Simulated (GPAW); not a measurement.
# Screening of a field by 2H-WSSe monolayer, part 2 of 2

Wanted: the out-of-plane polarisability of 2H-WSSe monolayer.

GPAW 26.7.0; GPAW, PAW setups; layer in a repeated cell with vacuum, relaxation of atoms and in-plane cell (the session's first sound run).

So far, dipole along the normal (e·Å): step 2 (relaxation) -0.0507; step 3 (plane waves, PBE) -0.0369; step 4 (In a field) -0.0910.

## (5) Field on

Level of this step: GPAW, PAW setups; slab in vacuum (GPAW).

run.py

```python
import json
import numpy as np
from ase import Atoms
from gpaw import GPAW, PW
from gpaw.external import ConstantElectricField

slab = Atoms(
    ['Se', 'W', 'S'],
    positions=[
        [-0.00000, 1.87729, 8.00000],
        [0.00000, 0.00000, 9.71354],
        [-0.00000, 1.87729, 11.25149]],
    cell=[[3.25156, 0.0, 0.0], [-1.62578, 2.81593, 0.0], [0.0, 0.0, 19.2515]],
    pbc=[True, True, False])

slab.calc = GPAW(mode=PW(400), xc='PBE', kpts={'size': (12, 12, 1), 'gamma': True},
                 occupations={'name': 'fermi-dirac', 'width': 0.05}, nbands='160%',
                 convergence={'density': 1e-05}, maxiter=200,
                 poissonsolver={'dipolelayer': 'xy'},
                 external=ConstantElectricField(-0.1, [0, 0, 1]),
                 symmetry={'tolerance': 1e-3}, txt='slab.txt')
result = {}
energy = slab.get_potential_energy()
fermi = slab.calc.get_fermi_level()
v = slab.calc.get_electrostatic_potential().mean((0, 1)) - fermi
n = slab.calc.get_pseudo_density().mean((0, 1))
L = slab.cell[2, 2]
z = np.arange(len(v)) * L / len(v)
low, high = slab.positions[:, 2].min(), slab.positions[:, 2].max()
below, above = np.interp([low - 5.8, high + 5.8], z, v)
slopes = [np.interp(x, z, np.gradient(v, z)) for x in (low - 5.8, high + 5.8)]
eps = np.array([[slab.calc.get_eigenvalues(k, s) for k in range(len(slab.calc.get_ibz_k_points()))]
                for s in range(slab.calc.get_number_of_spins())]) - fermi
top, bottom = eps[eps < 0].max(), eps[eps > 0].min()
dipole = slab.get_dipole_moment()[2]
print(f'energy {energy:.4f} eV, Fermi level {fermi:.4f} eV, dipole {dipole:.5f} e A')
print(f'potential 5.8 A off the faces, from the Fermi level: lower {below:.4f} eV, upper {above:.4f} eV')
print(f'slope of the potential there: lower {slopes[0]:.5f}, upper {slopes[1]:.5f} eV/A')
print(f'nearest levels on the mesh: {top:.4f} and {bottom:.4f} eV')
print('magnetic moment', round(slab.get_magnetic_moment(), 3))
result.update(energy=energy, fermi=fermi, dipole=dipole, below=below, above=above, slopes=slopes, edges=[top, bottom],
              z=z.tolist(), v=v.tolist(), n=n.tolist(), positions=slab.positions.tolist(),
              forces=slab.get_forces(apply_constraint=False).tolist(), moments=slab.get_magnetic_moments().tolist())
json.dump(result, open('result.json', 'w'))
```

Launch:

```
$ OMP_NUM_THREADS=1 OPENBLAS_NUM_THREADS=1 python run.py
```

The log of the run:

```text
energy -21.1977 eV, Fermi level -0.1415 eV, dipole -0.06398 e A
potential 5.8 A off the faces, from the Fermi level: lower 3.9420 eV, upper 5.2063 eV
slope of the potential there: lower -0.00000, upper 0.00004 eV/A
nearest levels on the mesh: -0.8503 and 0.8472 eV
magnetic moment 0.0
```

It took 1.7 min on 1 thread of Arm Neoverse V1, shared host; peak memory 0.32 GiB.

This step gave:

| Item | Value |
| --- | --- |
| dipole along the normal | -0.06398 e·Å |
| levels nearest the Fermi level on the mesh | -0.8503, 0.8472 eV from the Fermi level |
| potential below the slab, the applied field's own ramp left out | 3.942 eV from the Fermi level |
| potential above the slab, the applied field's own ramp left out | 5.206 eV from the Fermi level |

Electrostatic potential energy of an electron (without an applied field's), less the Fermi level, planar mean against z:

```
z (Å)  electrostatic potential energy of an electron (without an applied field's), less the Fermi level, planar mean (eV)
  0.0                                                                                                                4.57
  0.5                                                                                                                3.94
  1.0                                                                                                                3.94
  1.5                                                                                                                3.94
  2.0                                                                                                                3.94
  2.5                                                                                                                3.94
  3.0                                                                                                                3.94
  3.5                                                                                                                3.94
  4.0                                                                                                                3.94
  4.5                                                                                                                3.94
  5.0                                                                                                                3.94
  5.5                                                                                                                3.91
  6.0                                                                                                                3.81
  6.5                                                                                                                3.34
  7.0                                                                                                                1.17
  7.5                                                                                                               -7.60
  8.0                                                                                                               -22.0
  8.5                                                                                                               -9.54
  9.0                                                                                                               -7.87
  9.5                                                                                                               -20.5
 10.0                                                                                                               -18.6
 10.5                                                                                                               -7.43
 11.0                                                                                                               -14.0
 11.5                                                                                                               -12.6
 12.0                                                                                                               0.542
 12.5                                                                                                                4.22
 13.0                                                                                                                5.00
 13.5                                                                                                                5.16
 14.0                                                                                                                5.20
 14.5                                                                                                                5.20
 15.0                                                                                                                5.21
 15.5                                                                                                                5.21
 16.0                                                                                                                5.21
 16.5                                                                                                                5.21
 17.0                                                                                                                5.21
 17.5                                                                                                                5.21
 18.0                                                                                                                5.21
 18.5                                                                                                                5.21
 19.0                                                                                                                5.01
```

The dipole is now -0.0640 e Å, against -0.037 in the run without a field.

## (6) Field on

run.py, as its differences from that of step 5:

```diff
@@ -19,3 +19,3 @@
                  poissonsolver={'dipolelayer': 'xy'},
-                 external=ConstantElectricField(-0.1, [0, 0, 1]),
+                 external=ConstantElectricField(-0.05, [0, 0, 1]),
                  symmetry={'tolerance': 1e-3}, txt='slab.txt')
```

The log of the run:

```text
energy -21.1948 eV, Fermi level -0.1438 eV, dipole -0.05048 e A
potential 5.8 A off the faces, from the Fermi level: lower 4.0785 eV, upper 5.0761 eV
slope of the potential there: lower -0.00000, upper 0.00004 eV/A
nearest levels on the mesh: -0.8508 and 0.8471 eV
magnetic moment 0.0
```

It took 1.7 min on 1 thread; peak memory 0.32 GiB.

## (7) In a field

run.py, as its differences from that of step 6:

```diff
@@ -19,3 +19,3 @@
                  poissonsolver={'dipolelayer': 'xy'},
-                 external=ConstantElectricField(-0.05, [0, 0, 1]),
+                 external=ConstantElectricField(0.05, [0, 0, 1]),
                  symmetry={'tolerance': 1e-3}, txt='slab.txt')
```

The log of the run:

```text
energy -21.1911 eV, Fermi level -0.1485 eV, dipole -0.02349 e A
potential 5.8 A off the faces, from the Fermi level: lower 4.3521 eV, upper 4.8162 eV
slope of the potential there: lower -0.00001, upper 0.00004 eV/A
nearest levels on the mesh: -0.8522 and 0.8466 eV
magnetic moment 0.0
```

Elapsed: 1.7 min, on 1 thread; peak memory 0.32 GiB.

## (8) In a field

run.py, as its differences from that of step 7:

```diff
@@ -19,3 +19,3 @@
                  poissonsolver={'dipolelayer': 'xy'},
-                 external=ConstantElectricField(0.05, [0, 0, 1]),
+                 external=ConstantElectricField(0.1, [0, 0, 1]),
                  symmetry={'tolerance': 1e-3}, txt='slab.txt')
```

The log of the run:

```text
energy -21.1903 eV, Fermi level -0.1520 eV, dipole -0.00999 e A
potential 5.8 A off the faces, from the Fermi level: lower 4.4903 eV, upper 4.6876 eV
slope of the potential there: lower -0.00001, upper 0.00004 eV/A
nearest levels on the mesh: -0.8521 and 0.8472 eV
magnetic moment 0.0
```

Elapsed: 1.8 min, on 1 thread; peak memory 0.32 GiB.

The dipole is now -0.00999 e Å, against -0.037 in the run without a field.

## (9) In a field

run.py, as its differences from that of step 8:

```diff
@@ -19,3 +19,3 @@
                  poissonsolver={'dipolelayer': 'xy'},
-                 external=ConstantElectricField(0.1, [0, 0, 1]),
+                 external=ConstantElectricField(0.2, [0, 0, 1]),
                  symmetry={'tolerance': 1e-3}, txt='slab.txt')
```

The log of the run:

```text
energy -21.1906 eV, Fermi level -0.1554 eV, dipole 0.01703 e A
potential 5.8 A off the faces, from the Fermi level: lower 4.7634 eV, upper 4.4268 eV
slope of the potential there: lower -0.00002, upper 0.00003 eV/A
nearest levels on the mesh: -0.8561 and 0.8440 eV
magnetic moment 0.0
```

It took 1.8 min on 1 thread; peak memory 0.32 GiB.

Table of electrostatic potential energy of an electron (without an applied field's), less the Fermi level, planar mean by z:

| z (Å) | electrostatic potential energy of an electron (without an applied field's), less the Fermi level, planar mean (eV) |
| --- | --- |
| 0.0 | 4.60 |
| 0.5 | 4.76 |
| 1.0 | 4.76 |
| 1.5 | 4.76 |
| 2.0 | 4.76 |
| 2.5 | 4.76 |
| 3.0 | 4.76 |
| 3.5 | 4.76 |
| 4.0 | 4.76 |
| 4.5 | 4.76 |
| 5.0 | 4.75 |
| 5.5 | 4.73 |
| 6.0 | 4.61 |
| 6.5 | 4.11 |
| 7.0 | 1.88 |
| 7.5 | -7.01 |
| 8.0 | -21.6 |
| 8.5 | -9.22 |
| 9.0 | -7.69 |
| 9.5 | -20.5 |
| 10.0 | -18.8 |
| 10.5 | -7.68 |
| 11.0 | -14.4 |
| 11.5 | -13.2 |
| 12.0 | -0.107 |
| 12.5 | 3.50 |
| 13.0 | 4.24 |
| 13.5 | 4.39 |
| 14.0 | 4.42 |
| 14.5 | 4.42 |
| 15.0 | 4.43 |
| 15.5 | 4.43 |
| 16.0 | 4.43 |
| 16.5 | 4.43 |
| 17.0 | 4.43 |
| 17.5 | 4.43 |
| 18.0 | 4.43 |
| 18.5 | 4.43 |
| 19.0 | 4.48 |

The dipole is now 0.0170 e Å, against -0.037 in the run without a field.

## (10) Field on

run.py, as its differences from that of step 9:

```diff
@@ -19,3 +19,3 @@
                  poissonsolver={'dipolelayer': 'xy'},
-                 external=ConstantElectricField(0.2, [0, 0, 1]),
+                 external=ConstantElectricField(0.3, [0, 0, 1]),
                  symmetry={'tolerance': 1e-3}, txt='slab.txt')
```

The log of the run:

```text
energy -21.1937 eV, Fermi level -0.1645 eV, dipole 0.04407 e A
potential 5.8 A off the faces, from the Fermi level: lower 5.0431 eV, upper 4.1719 eV
slope of the potential there: lower -0.00002, upper 0.00003 eV/A
nearest levels on the mesh: -0.8553 and 0.8457 eV
magnetic moment 0.0
```

Elapsed: 1.8 min, on 1 thread; peak memory 0.32 GiB.

The dipole is now 0.0441 e Å, against -0.037 in the run without a field.

## (11) The series

The members are put on one axis.

This step: induced dipole against applied field (GPAW 26.7.0).

Table of dipole along the normal by field:

| field (V/Å) | dipole along the normal (e·Å) |
| --- | --- |
| -0.200 | -0.0910 |
| -0.100 | -0.0640 |
| -0.050 | -0.0505 |
| 0.000 | -0.0369 |
| 0.050 | -0.0235 |
| 0.100 | -0.00999 |
| 0.200 | 0.0170 |
| 0.300 | 0.0441 |

## (12) Summary of results

| Item | Value |
| --- | --- |
| work function, upper and lower face (Fermi level placed in the gap by the smearing) | 4.944 and 4.213 eV |
| ionisation energy from the upper face (highest filled level on the mesh) | 5.80 eV |
| electron affinity from the upper face (lowest empty Kohn-Sham level on the mesh) | 4.10 eV |
| dipole along the normal | -0.0369 e Å |
| induced dipole per field | 0.270 e Å per V/Å |
| out-of-plane polarisability per area, α/(ε0 A) | 5.34 Å |

The field induces 0.270 e Å per V/Å, a polarisable thickness α/(ε0 A) of 5.34 Å beside 3.25 Å between the outermost nuclei. A perfect conductor would give the distance between its two image planes; a dielectric of thickness t gives t(1 - 1/ε). The two faces differ by 0.73 eV, the step that the slab's dipole makes (e p/(ε0 A) gives 0.73 eV), so the dipole layer is needed. The levels nearest the Fermi level on the mesh lie 1.70 eV apart, so the slab is gapped there: the smearing puts the Fermi level inside the gap, and from either face the ionisation energy is the work function plus 0.85 eV. Both are Kohn-Sham levels on the mesh, and semilocal gaps are too small, so the affinity tends to come out too large and the ionisation energy too small. The induced dipole is linear in the field over this range. With elements this heavy, spin-orbit coupling can move band edges by tenths of an eV. The relaxation of atoms and cell ran in a fully periodic cell without the dipole layer, so the atoms of this polar layer felt a small spurious field. The layer's cell and atoms come from the relaxation; spin-orbit coupling and temperature are left out.

[Logs are printed without paths, hosts, clocks, repeated set-up lines and the standing remarks that a program may print on its own settings, such as how far it seeks lower states.]

[Hosts, paths, dates, database ids (printed as entryN), source tags and the programs' standing remarks are cut or masked in the printed files.]
